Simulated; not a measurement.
## Na3P (model cell, started as anti-ReO3 type): from the cell to its phonons

Wanted: vibrations and spectra of Na3P (model cell, started as anti-ReO3 type); the cell is already relaxed. After the zone centre comes a 2×2×2 q mesh on a 10×10×10 k mesh.

Method: DFT PBEsol, scalar-relativistic, plane waves, PAW; PAW set soft_1.

The structure was built from a prototype and need not be the compound's stable phase.

**1. The starting structure**

Symmetry: Pm-3m, No. 221, cubic system. The conventional cell has a = 5.462 Å, b = 5.462 Å, c = 5.462 Å, α = 90.00°, β = 90.00°, γ = 90.00°. Nearest to P lie 6 Na at 2.73 Å. Na has 2 P at 2.73 Å nearest. Farther neighbours are not listed.

**2. Linear response at the zone centre**

The cell comes from relaxations at this level that are not shown. The zone centre comes first: it holds the modes that light can see, as far as symmetry allows. The response to a homogeneous field gives the Born charges and the dielectric tensor.

input.yaml reads:

```yaml
crystal:
  lattice:
    - [5.4616866044, 0.0, 0.0]
    - [0.0, 5.4616866044, 0.0]
    - [0.0, 0.0, 5.4616866044]
  atoms:
    - { symbol: P, position: [0.0, 0.0, 0.0] }
    - { symbol: Na, position: [0.5, 0.0, 0.0] }
    - { symbol: Na, position: [0.0, 0.5, 0.0] }
    - { symbol: Na, position: [0.0, 0.0, 0.5] }
kpoints:
  mp_grid: { grid: [10, 10, 10] }
hamiltonian:
  xc: pbesol
  pseudopotentials: { kind: paw, paw: { folder: soft_1 }, xc_functional: pbe }
scf:
  occupations: { method: fixed }
output:
  eigenvalues: true
phonons:
  method: dfpt
  dielectric: true
  rigid_motions: translations
```

Command:

```
dft run input.yaml --threads 4 --pin off --max-ram 10240MiB --backend cpu --events-out ev --progress --plain --runs-dir out
```

Numbers of over 12 decimals in the logs are rounded to 6 here.

Output:

```text
Engine: dft, aarch64-unknown-linux-gnu
Pseudopotentials: kind: paw
Pseudopotential: P, paw, valence charge 5, recommended cutoff 420 eV (normal), soft_1/P.paw
Pseudopotential: Na, paw, valence charge 9, recommended cutoff 420 eV (normal), soft_1/Na.paw
Functional definition: PBEsol
  exchange = pbesol_x
  correlation = pbesol_c
Crystal: 4 atoms, lattice volume = 162.922 Å³
Basis set: ecut = 420 eV, 3191 PW (Γ), exchange–correlation on 80×80×80 points (8 copies of the dense FFT grid, shifted against one another)
Bands: 20, of which v1, the nominal top of the filled ones, is band 16 counted from 1 (15 counted from 0)
Symmetry: 48 space group operations
k-points: 312 of 1000 (irreducible under 2 space group operations, time reversal used)
Non-local potential: P, projectors of the file, l = 0: 2, l = 1: 2, l = 2: 1
Non-local potential: Na, projectors of the file, l = 0: 3, l = 1: 2, l = 2: 1
PAW form: soft (Blöchl's): semilocal exchange-correlation on the pseudo side does not see the compensation charge
PAW frozen core: P, regenerated for the run's functional, and the local potential with it (the file was generated under x = pbe(κ = 0.804, μ = 0.219515), c = pbe(β = 0.066725))
PAW frozen core: Na, regenerated for the run's functional, and the local potential with it (the file was generated under x = pbe(κ = 0.804, μ = 0.219515), c = pbe(β = 0.066725))
PAW one-centre angular grid: P, 110 points (default); XC on 64 Gauss nodes
PAW one-centre angular grid: Na, 110 points (default); XC on 64 Gauss nodes
Initial density: superposition of atomic densities (chi_scale 0.1, normalization cell, long waves kept (reshape's long-wave potential 0.01 eV rms))
Initial wavefunctions: pseudopotential atomic-orbital guess
Functional: x = pbesol(κ = 0.804, μ = 0.123457), c = pbesol(β = 0.046)
SCF iter   1: F=—  HF=-5169.407983 eV  |F-HF|=—  |Δ(HF+E_count)|=         —  Δρ=2.42e-2  dr2=3.45e0  ethr=3.10e-3  ⟨swp⟩=5.3  Hψ=25433  notcnv=0  defer=462
preconditioner: auto → Resta (q_TF=auto, 2.080 Å⁻¹)  ε∞=2.5  [insulator: Δε(μ)=1.579 eV  Ē_g=6.718 eV  n_scr=26 (ndim 8)  ℏωp=8.2 eV  f_vac=0.090  ε∞_Penn≈2.5]
SCF iter   2: F=—  HF=-5168.525832 eV  |F-HF|=—  |Δ(HF+E_count)|=   8.82e-1  Δρ=1.05e-2  dr2=3.96e-1  ethr=3.10e-3  ⟨swp⟩=2.8  Hψ=11268  notcnv=0  defer=473
SCF iter   3: F=—  HF=-5168.445857 eV  |F-HF|=—  |Δ(HF+E_count)|=   8.00e-2  Δρ=4.47e-3  dr2=1.03e-1  ethr=1.24e-3  ⟨swp⟩=2.0  Hψ=6923  notcnv=0  defer=565
SCF iter   4: F=—  HF=-5168.431736 eV  |F-HF|=—  |Δ(HF+E_count)|=   1.41e-2  Δρ=9.26e-4  dr2=2.26e-3  ethr=3.21e-4  ⟨swp⟩=2.0  Hψ=7592  notcnv=0  defer=587
SCF iter   5: F=—  HF=-5168.433266 eV  |F-HF|=—  |Δ(HF+E_count)|=   1.53e-3  Δρ=4.42e-4  dr2=5.08e-4  ethr=7.06e-6  ⟨swp⟩=3.0  Hψ=11392  notcnv=0  defer=608
SCF iter   6: F=—  HF=-5168.433942 eV  |F-HF|=—  |Δ(HF+E_count)|=   6.76e-4  Δρ=7.07e-5  dr2=1.38e-5  ethr=1.59e-6  ⟨swp⟩=2.9  Hψ=10503  notcnv=0  defer=599
SCF iter   7: F=—  HF=-5168.433997 eV  |F-HF|=—  |Δ(HF+E_count)|=   5.53e-5  Δρ=1.51e-5  dr2=9.26e-7  ethr=4.33e-8  ⟨swp⟩=3.1  Hψ=11774  notcnv=0  defer=591
SCF iter   8: F=—  HF=-5168.434001 eV  |F-HF|=—  |Δ(HF+E_count)|=   3.30e-6  Δρ=3.17e-6  dr2=3.18e-8  ethr=2.89e-9  ⟨swp⟩=2.0  Hψ=7333  notcnv=0  defer=55
SCF iter   9: F=—  HF=-5168.434001 eV  |F-HF|=—  |Δ(HF+E_count)|=   1.78e-7  Δρ=5.03e-7  dr2=1.20e-9  ethr=9.94e-11  ⟨swp⟩=2.3  Hψ=7609  notcnv=0  defer=69
SCF iter  10: F=—  HF=-5168.434001 eV  |F-HF|=—  |Δ(HF+E_count)|=   1.97e-9  Δρ=2.20e-7  dr2=1.90e-10  ethr=1.00e-12  ⟨swp⟩=11.4  Hψ=40181  notcnv=0
SCF iter  11: F=-5168.434001 eV  HF=-5168.434001 eV  |F-HF|=1.82e-12  |Δ(HF+E_count)|=  3.64e-12  Δρ=3.69e-8  dr2=4.80e-12  ethr=1.00e-12  ⟨swp⟩=6.9  Hψ=25632  notcnv=0
SCF 1 converged in 11 iterations: F = -5168.434001 eV  dr2 = 4.80e-12
  greatest PAW one-centre occupation: 0.999 electrons in one spin orbital (limit 2), on the Na atom at site 3 (counted from 0), in its partial waves of l = 0
DFPT response loops at Γ: preconditioner auto → none (the input reference at scf.mixing.eps_inf says where Resta's filter doesn't serve); β = 0.50; Broyden in place of MSR1
── the response to a field inside a basis, on 14×14×14 k-points: an SCF that follows is theirs, and a resumed run solves both again ──
Bands: 17, of which v1, the nominal top of the filled ones, is band 16 counted from 1 (15 counted from 0)
k-points: 84 of 2744
Initial density: handed on by an earlier stage of this run
Initial wavefunctions: pseudopotential atomic-orbital guess (no wavefunctions were taken with the density)
Eigensolver: Dense (84 Hₖ)
SCF iter   1: F=—  HF=-5168.431071 eV  |F-HF|=—  |Δ(HF+E_count)|=         —  Δρ=2.33e-5  dr2=3.14e-7  ethr=1.00e-1
preconditioner: auto → Resta (q_TF=auto, 2.080 Å⁻¹)  ε∞=4.7  [insulator: Δε(μ)=0.451 eV  Ē_g=4.258 eV  n_scr=26 (ndim 8)  ℏωp=8.2 eV  f_vac=0.341  ε∞_Penn≈4.7]
SCF iter   2: F=-5168.431072 eV  HF=-5168.431071 eV  |F-HF|=3.12e-7  |Δ(HF+E_count)|=   6.56e-7  Δρ=1.24e-5  dr2=8.96e-8  ethr=9.80e-10
SCF 1 converged in 2 iterations: F = -5168.431072 eV  dr2 = 8.96e-8
  greatest PAW one-centre occupation: 0.999 electrons in one spin orbital (limit 2), on the Na atom at site 1 (counted from 0), in its partial waves of l = 0
DFPT response loops at Γ: mixed as the last ones told, above
WARN: field response: inside a basis, on 14×14×14 points, no mesh in reach settles it: take ε∞, Z* and everything formed from them with what they may err, as stated (eps_inf_uncertainty, zstar_uncertainty_e), and compare with field_mesh: kpoints on a denser kpoints.mp_grid
WARN: field response: ε∞ stands inside a basis, on 14×14×14 points; the force constants stand on the 10×10×10 k-mesh, whose period is 11.36 times the interband length at k = (0.0000, 0.0000, 0.0000), direct gap 0.512 eV, under 14: take them and everything formed from them as unconverged, and compare with a denser kpoints.mp_grid
SCF converged after 11 iterations
Free energy (F): -5168.434001 eV
Harris-Foulkes:  -5168.434001 eV  (|F-HF|=1.82e-12)
Internal energy: -5168.434001 eV  (E = F + TS)
E sigma→0 (E₀):  -5168.434001 eV
Fermi energy:    0.256780 eV
--- Per-component energies (eV) ---
  E_band       = -736.279636
  E_kinetic    = 406.935475
  E_local      = -5411.598011  (includes V_loc(G=0)·N_el)
  E_nonlocal   = 869.167395
  E_hartree    = 1950.333629
  E_xc         = -179.808988
  E_vxc        = -200.309713  (∫ρ·V_xc dr)
  E_paw        = -1393.942279  (= ΣΔE_a)
  E_vpaw       = -301.142157  (= ΣTr[D̂ρ^β])
  E_aug_tail   = 0.000054  (compensation charges beyond the density's cutoff)
  E_ewald      = -1409.731454
  E_core_change = 0.210178  (= ΣΔE_core)
  E_smearing   = -0.000000  (= −TS)
  E_closure    = -0.000000  (closes the sum)
  Σ components = -5168.434001   (vs F -5168.434001, Δ=0.00e0)
--- Band table (eV; the first three rows and the last of 312) ---
  k-point 0: bands = [... 12 lower, -7.6195, 0.0821, 0.0821, 0.0821, 0.5946, 4.1288, 4.1288, 6.0811]
  k-point 1: bands = [... 12 lower, -7.6113, -0.1290, 0.0909, 0.0909, 0.8042, 4.1116, 4.1805, 5.8980]
  k-point 2: bands = [... 12 lower, -7.5894, -0.4574, 0.1145, 0.1145, 1.1491, 3.9494, 4.3351, 5.5403]
  k-point 311: bands = [... 12 lower, -7.3647, -0.4797, -0.4797, -0.4797, 2.7874, 2.7874, 2.7874, 3.8274]
--- Phonons (Γ-DFPT): 3 representative perturbations + reference, on 312 of 1000 k-points (Σ response iterations 9) ---
  k mesh reduced under 2 symmetry operations, with k and −k counted as one. Each operation leaves every solved perturbation unchanged. A smaller set is not considered because the run solves the response to a homogeneous field
  ASR residual: 5.842e-5 → 0.000e0 eV/Å²; symmetrization residual: 1.622e-5 eV/Å²
  ASR residual per site (eV/Å²): 4.61e-5 5.84e-5 5.84e-5 5.84e-5
  Γ frequencies (cm⁻¹): 0.00 0.00 0.00 71.54 71.54 71.54 111.82 111.82 111.82 296.71 296.71 296.71
  ε∞ (high-frequency dielectric tensor):
        5.795896     0.000000     0.000000
        0.000000     5.795896     0.000000
        0.000000     0.000000     5.795896
  ε⁰ (static dielectric tensor: ions relaxed, cell fixed):
        6.836470     0.000000     0.000000
        0.000000     6.836470     0.000000
        0.000000     0.000000     6.836470
  ε⁰ − ε∞ (ionic part):
        1.040575     0.000000     0.000000
        0.000000     1.040575     0.000000
        0.000000     0.000000     1.040575
  softest optical mode at Γ: 71.54 cm⁻¹; the repairs (sum rule, projections) moved no ω² at Γ by more than (1.73 cm⁻¹)²
  Born effective charges Z* (e; rows j = field, columns β = displacement):
    site 0:
        -1.93969   -0.00000    0.00000
        -0.00000   -1.93969    0.00000
        -0.00000   -0.00000   -1.93969
    site 1:
         1.35939    0.00000   -0.00000
        -0.00000    0.29015    0.00000
         0.00000    0.00000    0.29015
    site 2:
         0.29015    0.00000   -0.00000
         0.00000    1.35939    0.00000
         0.00000    0.00000    0.29015
    site 3:
         0.29015   -0.00000   -0.00000
         0.00000    0.29015    0.00000
         0.00000    0.00000    1.35939
  Z* charge neutrality: 1.092e-3 e pre-enforcement
  solved inside a basis spanned on kpoints, on 14×14×14 k-points, which do not settle them: ε∞ is read to err by 5.5e-2, Z* by 2.3e-2 e (field_mesh: kpoints solves on kpoints); Z* is corrected for what the basis lacks
  optical modes at Γ without the LO–TO term, one row a degenerate level:
      ω (cm⁻¹)  modes    IR ((D/Å)²/amu)
         71.54      3             0.0000
        111.82      3             1.0787
        296.71      3            13.3988
  optical modes at Γ + LO–TO along q̂ = [1.0000, 0.0000, 0.0000]:
      ω (cm⁻¹)  modes    IR ((D/Å)²/amu)
         71.54      3             0.0000
        111.82      2             0.7192
        114.98      1             0.2789
        296.71      2             8.9325
        313.41      1             4.5470
  optical modes at Γ + LO–TO along q̂ = [0.0000, 1.0000, 0.0000]:
      ω (cm⁻¹)  modes    IR ((D/Å)²/amu)
         71.54      3             0.0000
        111.82      2             0.7192
        114.98      1             0.2789
        296.71      2             8.9325
        313.41      1             4.5470
  optical modes at Γ + LO–TO along q̂ = [0.0000, 0.0000, 1.0000]:
      ω (cm⁻¹)  modes    IR ((D/Å)²/amu)
         71.54      3             0.0000
        111.82      2             0.7192
        114.98      1             0.2789
        296.71      2             8.9325
        313.41      1             4.5470
```

It took 1.9 min on 4 threads of Arm Neoverse V2, shared host; peak memory 3.5 GiB; 7.3 min of CPU time.

This step gave:

* gap on the k-mesh: 0.3378 eV
* volume per atom: 40.73 Å³
* sum-rule residual before enforcement: 5.84e-5 eV/Å²
* miss of the charge sum rule: 0.001092 e
* estimated error of the dielectric tensor: 0.05468
* estimated error of the Born charges: 0.02313 e
* point group: m-3m
* highest optical mode at the zone centre (no LO-TO term): 296.7 cm⁻¹
* lowest optical zone-centre mode: 71.54 cm⁻¹
* mean high-frequency dielectric constant: 5.796
* largest Born charge (third of the trace): -1.940 e
* mean static dielectric constant: 6.837
* top of the zone-centre spectrum with the field: 313.4 cm⁻¹

Without the LO-TO term. Patterns of degenerate modes are one choice out of their space. The modes at Γ (shares of kinetic energy by element, %):

```
mode  frequency (cm⁻¹)  symmetry  P %  Na %
   1               0.0  acoustic   31    69
   2               0.0  acoustic   31    69
   3               0.0  acoustic   31    69
   4              71.5       T2u    0   100
   5              71.5       T2u    0   100
   6              71.5       T2u    0   100
   7             111.8       T1u   28    72
   8             111.8       T1u   28    72
   9             111.8       T1u   28    72
  10             296.7       T1u   41    59
  11             296.7       T1u   41    59
  12             296.7       T1u   41    59
```

Displacements in mode 6 (71.5 cm⁻¹), the largest set to 1:
```
P1   0.00  0.00  0.00
Na2  0.00  0.00  1.00
Na3  0.04  0.00 -1.00
Na4 -0.04  0.00  0.00
```

Displacements in mode 11 (296.7 cm⁻¹), the largest set to 1:
```
P1   0.00 -0.01 -0.72
Na2  0.00  0.00 -0.01
Na3  0.00  0.01 -0.01
Na4  0.00  0.00  1.00
```

High-frequency dielectric tensor, which the program warns is not settled by the k meshes in reach. Tensor:

```
       x      y      z
x  5.796      0      0
y      0  5.796      0
z      0      0  5.796
```

Static dielectric tensor, which the program warns is not settled by the k meshes in reach. Tensor:

```
       x      y      z
x  6.837      0      0
y      0  6.837      0
z      0      0  6.837
```

Optical modes at the zone centre, without and with the macroscopic field of the longitudinal modes; each column is sorted by frequency, so a row need not hold one and the same mode. Modes with and without the field, by row:

```
rank among optical modes  no field (cm⁻¹)  q along (1, 0, 0) (cm⁻¹)
                       1             71.5                      71.5
                       2             71.5                      71.5
                       3             71.5                      71.5
                       4            111.8                     111.8
                       5            111.8                     111.8
                       6            111.8                       115
                       7            296.7                     296.7
                       8            296.7                     296.7
                       9            296.7                     313.4
```

Born charge (rows field, columns displacement) (e), principal values of the symmetric part by kind of site:

```
atom  atoms with these values    low  middle   high   mean
  P1                        1  -1.94   -1.94  -1.94  -1.94
 Na2                        3   0.29    0.29   1.36   0.65
```

In full for P1:

```
-1.94  0.00  0.00
 0.00 -1.94  0.00
 0.00  0.00 -1.94
```

Transverse modes. Infrared lines, with heights relative to the strongest:

```
position (cm⁻¹)  label  relative intensity
             72    T2u                 0.0
            112    T1u                 8.1
            297    T1u                 100
```

Before it was imposed, the acoustic sum rule was missed by 5.8e-5 eV/Å² and the charge sum rule by 0.0011 e. Small misses are needed for a sound result but don't prove that mesh and cutoff are converged. The lowest optical mode is real, 71.5 cm⁻¹.

The log warns of the k mesh: “the force constants stand on the 10×10×10 k-mesh, whose period is 11.36 times the interband length at k = (0.0000, 0.0000, 0.0000), direct gap 0.512 eV, under 14: take them and everything formed from them as unconverged”.

(Part 1 of 2 ends here.)

[Logs are printed without paths, hosts, clocks, repeated set-up lines and the standing remarks that a program may print on its own settings, such as how far it seeks lower states.]

[Hosts, paths, dates, database ids (printed as entryN), source tags and the programs' standing remarks are cut or masked in the printed files.]
